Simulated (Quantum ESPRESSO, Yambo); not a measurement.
An input for Quantum ESPRESSO 7.5 (GeH (chair-type functionalised monolayer)):

```
&control
  calculation = 'scf'
  prefix = 'x'
  outdir = 'o'
  pseudo_dir = 'pseudo'
  tprnfor = .true.
  tstress = .true.
/
&system
  ibrav = 0
  nat = 4
  ntyp = 2
  ecutwfc = 116.0
  nbnd = 29
  force_symmorphic = .true.
/
&electrons
  conv_thr = 1e-10
  electron_maxstep = 80
  mixing_beta = 0.5
/
ATOMIC_SPECIES
  Ge 72.63 Ge.upf
  H 1.008 H.upf
CELL_PARAMETERS angstrom
  4.0708848537 0.0000000001 0.0000000000
  -2.0354424269 3.5254896992 0.0000000000
  0.0000000000 0.0000000000 17.0000000000
ATOMIC_POSITIONS crystal
  Ge 0.3333333333 0.6666666667 0.5216105840
  Ge 0.6666666667 0.3333333333 0.4783894160
  H 0.3333333333 0.6666666667 0.6128565588
  H 0.6666666667 0.3333333333 0.3871434412
K_POINTS automatic
  9 9 1 0 0 0
```

```sh
OMP_NUM_THREADS=1 mpirun -n 8 pw.x -nk 8 -in pw.in > pw.out
```

Estimate wall time and host memory on 8 MPI ranks of Arm Neoverse V1, shared host.

It took 54 s; on shared hardware allow 27 s to 1.8 min. Peak host memory was 2.1 GiB.

[Paths, hosts, dates, memory and timing lines, banners, echoed tables and standing remarks are left out of the program output.]

[Logs are printed without paths, hosts, clocks, repeated set-up lines and the standing remarks that a program may print on its own settings, such as how far it seeks lower states.]

[Runs of the session that timed out or met a known fault of the program may be left out.]

[Hosts, paths, dates, database ids (printed as entryN), source tags and the programs' standing remarks are cut or masked in the printed files.]
